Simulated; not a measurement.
# MgS(100) slab (72 atoms): cheaper and dearer calculations compared, part 2 of 3

Aim: see how far forces, energy and gap of MgS(100) slab (72 atoms) move when the settings change, and what each change costs. A setting counts as converged where the r.m.s. difference of forces stays under 1 % of the r.m.s. force.

Kohn-Sham DFT, PBE, PAW (set soft_2), plane waves.

The cell: 36 Mg and 36 S. Beside vacuum, support functions can miss their usual error bounds without a warning. Only the Γ point is sampled in the main run, in a cell whose shortest periodic width is 11 Å.

So far. Step 6 (Cutoff 300 eV): Forces differ from the reference by 0.71 meV/Å r.m.s., 0.25 % of their size, well within a tolerance of 1 %; the energy by +15 meV/atom. The setting is coarser than the default on purpose. Step 7 (K-mesh 2×2×1): Forces differ from the reference by 19 meV/Å r.m.s., 6.7 % of their size, far over a tolerance of 1 %; the energy by -41 meV/atom and the gap by -0.16 eV.

## 8. Charge -1 (smearing 0.025 eV, spin polarised)

One electron is added with the atoms held, which probes the frontier levels; spin is allowed. Besides, the occupations change to fermi-dirac smearing of 0.025 eV.

The input, input.yaml:

```yaml
crystal:
  lattice:
    - [11.03087, 0.0, 0.0]
    - [0.0, 11.03087, 0.0]
    - [0.0, 0.0, 21.8]
  atoms:
    [... the 72 atom lines of step 2 ...]
total_charge: -1
kpoints:
  mp_grid: { grid: [1, 1, 1] }
hamiltonian:
  xc: pbe
scf:
  occupations: { method: fermi_dirac, width: 0.025 }
  lower_state_search: "off"
output:
  forces: true
  populations: true
  dos:
    method: { smearing: { sigma: 0.15 } }
    de: 0.1
    projected: { site_lists: { Mg: [Mg], S: [S] } }
  eigenvalues: true
  write_density: true
  write_potential: true
  volumetric_format: npy
magnetization:
  spin_polarized: true
```

Run with:

```sh
> dft run input.yaml --threads 4 --pin off --max-ram 8192MiB --backend cpu --events-out ev --progress --plain --runs-dir out
```

Elapsed: 47 s, on 4 threads of Arm Neoverse V2, shared host; peak memory 4.4 GiB; 3.1 min of CPU time.

The program notes that spin was on with no starting moments.

Keys that differ from the reference: magnetization.spin_polarized = true, scf.lower_state_search = "off", scf.occupations.method = "fermi_dirac", scf.occupations.width = 0.025 and total_charge = -1.

Forces differ from the reference by 19 meV/Å r.m.s., 6.6 % of their size. It took 47 s and 14 cycles; the reference's time can't be set against it, since the two runs asked for unlike analyses. The charged cell sits on a uniform background, and 2 levels, counted over both spins, are partly filled, with a moment of 0.00 μB; smearing, self-interaction or a start without moments can each leave the charge so.

Numbers from this run:

- free energy: -101821.1064 eV
- free energy per atom: -1414.1820 eV/atom
- SCF cycles: 14
- r.m.s. force component: 0.2708 eV/Å
- longest force: 0.7885 eV/Å
- Fermi energy: 3.469 eV
- levels partly filled by over 2 per cent: 2
- spilling of the projection: 0.009238

Length of the force by element and coordination:

```
element  coordination  atoms  mean length of the force (eV/Å)  spread   least   most
     Mg           all     36                            0.380   0.228  0.0574  0.740
     Mg             5     18                            0.598  0.0671   0.470  0.740
     Mg             6     18                            0.162  0.0637  0.0574  0.355
      S           all     36                            0.450   0.203    0.12  0.788
      S             5     18                            0.630  0.0873   0.446  0.788
      S             6     18                             0.27  0.0991    0.12  0.447
```

Löwdin charges by element and coordination (they lack the spilled electrons, 0.074 e an atom on average):

```
element  coordination  atoms  mean charge (e)  spread  least   most
     Mg           all     36             1.43  0.0079   1.41   1.44
     Mg             5     18             1.43  0.0046   1.41   1.43
     Mg             6     18             1.44  0.0017   1.44   1.44
      S           all     36            -1.31  0.0063  -1.32  -1.30
      S             5     18            -1.31  0.0023  -1.31  -1.30
      S             6     18            -1.32  0.0011  -1.32  -1.32
```

Density of states as counts of states in windows of 1 eV (from the Fermi level), total and the larger projections:

```
from (eV)  to (eV)  total up  total down   S p  Mg s   S s
      -14      -13      22.9        22.9   0.3   1.8  43.4
      -13       -8       0.0         0.0   0.0   0.0   0.0
       -8       -7       0.2         0.2   0.3   0.1   0.0
       -7       -6      25.3        25.3  40.9   7.7   1.4
       -6       -5      21.6        21.6  37.1   3.9   1.2
       -5       -4      16.4        16.4  31.1   0.5   0.2
       -4       -3      37.9        37.9  73.4   0.5   0.2
       -3       -2       6.5         6.5  12.7   0.0   0.0
       -2       -1       0.0         0.0   0.0   0.0   0.0
       -1        0       0.4         0.4   0.0   0.5   0.2
        0        1       8.9         8.9   1.7   9.1   1.0
        1        2      17.0        17.0   3.0  12.8   0.9
        2        3      31.8        31.8   2.8  10.3   1.6
```

Between -26 and -14 eV lie 26 more states.

The stored curve holds about 289 of the 577 electrons; the rest, give or take the few that broadening carries across the Fermi level, lie in deeper levels below its range.

The levels nearest the highest filled one (over half full), pooled over k-points and spins:

```
level less the highest filled one (eV)  occupation
                                -0.103           1
                                -0.103           1
                               -0.0025           1
                               -0.0025           1
                                     0           1
                                     0           1
                                  2.77         0.5
                                  2.77         0.5
                                  3.14           0
                                  3.14           0
                                  3.43           0
                                  3.43           0
```

Planar average of the electrostatic potential energy along the normal, with the Fermi level as zero, after a running mean with a triangular window 4 Å wide at its base:

```
height (Å)  potential energy (eV)
       0.0                   1.50
       0.6                   1.51
       1.3                   1.55
       1.9                   1.60
       2.5                   1.67
       3.1                   1.74
       3.8                   1.78
       4.4                   1.59
       4.9                   0.59
       5.5                  -1.47
       6.2                  -4.50
       6.8                  -6.19
       7.4                  -6.40
       8.0                  -6.06
       8.7                  -6.06
       9.3                  -6.41
       9.9                  -6.41
      10.5                  -6.05
      11.2                  -5.99
      11.8                  -6.31
      12.4                  -6.45
      12.9                  -6.11
      13.7                  -6.01
      14.2                  -6.30
      14.8                  -6.36
      15.4                  -5.03
      16.1                  -2.09
      16.7                   0.15
      17.3                   1.43
      17.9                   1.76
      18.6                   1.75
      19.2                   1.68
      19.8                   1.61
      20.3                   1.56
      21.1                   1.51
      21.7                   1.50
```

Electrostatic potential energy in the ca plane at fractional y = 0.000, with atoms of Mg and S within 0.2 Å of it. With pseudopotentials it is smooth inside the atoms' cores, unlike the true potential.

Ten even steps from '0' (-43 eV) to '9' (6 eV), each cell a mean:
```
99999999999986201588722248873004898322279999
99999999999998766899975689987667899865799999
99999999999999989999999999999999999999999999
99999999999999999999999999999999999999999999
99999999999999999999999999999999999999999999
99999999999999888899998899998888999988899999
99999999999987423789842368985236898522489999
99999999999985000488613237872002787223169999
99999999999986100588622148873003798312279999
99999999999998766899975689987667899866799999
99999999999999989999999999999999999999999999
99999999999999999999999999999999999999999999
99999999999999999999999999999999999999999999
99999999999999888899988899998888999988899999
99999999999987523789852258986336898522489999
99999999999986100488613227872002787223179999
99999999999986200589732237873003798322379999
99999999999998656789976679987667899866799999
99999999999999988999999999999999999999999999
99999999999999999999999999999999999999999999
99999999999999999999999999999999999999999999
99999999999998878899988899998888999988899999
99999999999987423789842368985236898522489999
99999999999985000488613237871002787223169999
```
Columns run along c (16.0 Å, from fractional 0.07 to 0.81 of the cell; values clipped at the 3rd and 97th percentile), rows up along a (11.0 Å). Atoms in or near the plane, at fractional coordinates: Mg at (0.32, 0.00), Mg at (0.56, 0.00), S at (0.44, 0.00), S at (0.68, 0.00), Mg at (0.32, 0.33), Mg at (0.56, 0.33), S at (0.44, 0.34), S at (0.68, 0.34), Mg at (0.32, 0.67), Mg at (0.56, 0.67), S at (0.44, 0.67), S at (0.68, 0.67).

Valence density in the ca plane at fractional y = 0.000, with atoms of Mg and S within 0.2 Å of it. It is the smooth field of the valence electrons, not physical close to the nuclei.

Ten steps, logarithmic in the rise over the least value, from '0' (0 e/Å³) to '9' (23 e/Å³), each cell a mean:
```
00000000000000000158731123333211378511233333
00000000000000000012100112332110012100123322
00000000000000000000000001111000000000011111
00000000000000000000000000000000000000000000
00000000000000000000000000110000000000000110
00000000000000000000000011221100000000012221
00000000000000000035410123333210145311133332
00000000000000000169841133223211489721233133
00000000000000000158731123333211378611233333
00000000000000000012100112332110012100122322
00000000000000000000000001111000000000011111
00000000000000000000000000000000000000000000
00000000000000000000000000110000000000001110
00000000000000000000000011222100000000112221
00000000000000000025410123333210145311133332
00000000000000000169951123223311489721233133
00000000000000000158841123333211378611233333
00000000000000000012210012332110022100122322
00000000000000000000000001111000000000001110
00000000000000000000000000000000000000000000
00000000000000000000000000000000000000000100
00000000000000000000000011221100000000112221
00000000000000000036510123333210256311133332
00000000000000000279841133223311599721233133
```
Columns run along c (16.0 Å, from fractional 0.00 to 0.73 of the cell), rows up along a (11.0 Å). Atoms in or near the plane, at fractional coordinates: Mg at (0.32, 0.00), Mg at (0.56, 0.00), S at (0.44, 0.00), S at (0.68, 0.00), Mg at (0.32, 0.33), Mg at (0.56, 0.33), S at (0.44, 0.34), S at (0.68, 0.34), Mg at (0.32, 0.67), Mg at (0.56, 0.67), S at (0.44, 0.67), S at (0.68, 0.67).

## 9. Functional r2SCAN (500 eV)

The meta-GGA r2SCAN uses the kinetic energy density as well as the density and its gradient. Besides, the cutoff goes from 420 to 500 eV.

This step: Kohn-Sham DFT, r2SCAN, PAW (set soft_2), plane waves.

input.yaml, the sections that differ from step 8:

```yaml
hamiltonian:
  xc: r2scan
scf:
  occupations: { method: fixed }
output:
  forces: true
  populations: true
  dos:
    method: { smearing: { sigma: 0.15 } }
    de: 0.1
    projected: { site_lists: { Mg: [Mg], S: [S] } }
  eigenvalues: true
# crystal, kpoints: as in step 8
# total_charge: removed
# magnetization: removed
```

Wall time 66 s (4 threads); peak memory 6.1 GiB; 4.3 min of CPU time.

Forces differ from the reference by 26 meV/Å r.m.s., 9.1 % of their size; the gap by +0.71 eV. It took 66 s and 7 cycles; the reference's time can't be set against it, since the two runs asked for unlike analyses.

## 10. Cutoff 500 eV

The basis is enlarged, to see how much basis error the reference still holds. It goes from 420 to 500 eV.

This step: Kohn-Sham DFT, PBE, PAW (set soft_2), plane waves.

input.yaml, the sections that differ from step 9:

```yaml
hamiltonian:
  xc: pbe
output:
  forces: true
  populations: true
  dos:
    method: { smearing: { sigma: 0.08 } }
    de: 0.1
    projected: { site_lists: { Mg: [Mg], S: [S] } }
  eigenvalues: true
basis:
  ecutwfc: "500 eV"
# crystal, kpoints, scf: as in step 9
```

It took 35 s on 4 threads; peak memory 3.4 GiB.

Forces differ from the reference by 0.04 meV/Å r.m.s., 0.014 % of their size, well within a tolerance of 1 %; the energy by -0.16 meV/atom.

## 11. A repeat

The input is that of the reference in all keys that bear on the result, so the run is a repeat.

input.yaml, the sections that differ from step 10:

```yaml
kpoints:
  mp_grid: { grid: [1, 1, 1], shift: [0.0, 0.0, 0.0] }
output:
  forces: true
  populations: true
  dos:
    method: { smearing: { sigma: 0.1 } }
    de: 0.1
    projected: { site_lists: { Mg: [Mg], S: [S] } }
  eigenvalues: true
# crystal, hamiltonian, scf: as in step 10
# basis: removed
```

The job ended after 26 s (4 threads; peak memory 2.7 GiB; 1.7 min of CPU time).

Forces differ from the reference by 0.001 meV/Å r.m.s., 2.0e-4 % of their size.

## 12. What each setting buys

Differences are against the plane-wave reference (Kohn-Sham DFT, PBE, PAW (set soft_2), plane waves), whose r.m.s. force component is 0.282 eV/Å. Energies are set beside the reference only for runs with its functional, potentials and electron count. Times are for 4 threads of Arm Neoverse V2, shared host. The reference's time includes ELF and grids, which some other runs skip.

```
                                           run  Δ force, r.m.s. (meV/Å)  share of r.m.s. force (%)  Δ energy (meV/atom)  Δ gap (eV)  cycles     time  host memory (GiB)
                                     reference                        -                          -                    -           -       7     29 s                2.7
                   own harder PAW set (620 eV)                    0.669                      0.237                    -     -0.0038      10     53 s                5.4
                         support functions low                    0.791                       0.28               -0.459      2.0e-4      14     93 s                3.3
isolated slab (cell lengthened by the program)                    0.212                      0.075              -2.0e-4      0.0022       8     57 s                4.7
                                 cutoff 300 eV                    0.711                      0.252                 14.8      0.0034       8     17 s                1.8
                                  k-mesh 2×2×1                     19.0                       6.74                -41.1      -0.162       7  2.1 min                6.3
 charge -1 (smearing 0.025 eV, spin polarised)                     18.7                       6.64                    -           -      14     47 s                4.4
                    functional r2SCAN (500 eV)                     25.7                       9.09                    -       0.706       7     66 s                6.1
                                 cutoff 500 eV                     0.04                      0.014               -0.162           0       7     35 s                3.4
                       repeat of the reference                    0.001                     2.0e-4                    0           0       7     26 s                2.7
```

[end of part 2 of 3]

[Logs are printed without paths, hosts, clocks, repeated set-up lines and the standing remarks that a program may print on its own settings, such as how far it seeks lower states.]

[Hosts, paths, dates, database ids (printed as entryN), source tags and the programs' standing remarks are cut or masked in the printed files.]
